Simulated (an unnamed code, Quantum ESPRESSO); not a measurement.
# 1T-PtSSe, 2 layers, AA stacking: the dipole at a withheld member of a series

Method. Quantum ESPRESSO 7.5, PBE, GBRV ultrasoft. Cell and atoms are relaxed without a field with a D3(BJ) correction and then held. Sawtooth field with dipole correction, 17 Å of vacuum in the starting cell, Fermi-Dirac smearing of 0.002 Ry; bands along a path at each field. The series steps the field along the normal.

```tsv
field along the normal	dipole (e Å)
0 V/Å	−0.070
0.05 V/Å	−0.040
0.2 V/Å	0.049
0.3 V/Å	0.109
0.4 V/Å	0.168
```

To predict: What is the dipole at 0.1 V/Å?

**Fit.** The rows at 0.05 V/Å and 0.2 V/Å give a slope of (0.049 − (−0.040))/(0.2 − (0.05)) = 0.5933, so a straight line gives −0.010 e Å. A parabola through these and the row at 0 V/Å gives −0.010 e Å.

**Check.** −0.010 e Å. The line misses by 0.000 and the parabola by 0.000 e Å. Both misses are under 5 % of the step from the nearer row.

**Limits.** Ions are held; semilocal gaps are too small; in strong fields empty levels can belong to the vacuum; one stacking. Members without a usable value, or on the other side of zero field or charge, are not listed.

Wall times in the study that this comes from, which may hold more runs than are used here (PBE, PtSeS, 6 atoms), all on 4 MPI ranks of Arm Neoverse N1, shared host:

| program | run | k-mesh | cutoff | runs | wall time |
| --- | --- | --- | --- | --- | --- |
| Quantum ESPRESSO's pw.x | SCF | 12×12×1 | 40 Ry | 11 | 5.9 to 9.2 min each |
| Quantum ESPRESSO's pp.x | post-processing | – | – | 11 | 1.7 to 1.9 s each |
| Quantum ESPRESSO's pw.x | bands at fixed density | – | 40 Ry | 11 | 2 to 2.5 min each |

Each time is that of one step. Some steps read the files of earlier runs, which need not all be listed here.

[Logs are printed without paths, hosts, clocks, repeated set-up lines and the standing remarks that a program may print on its own settings, such as how far it seeks lower states.]
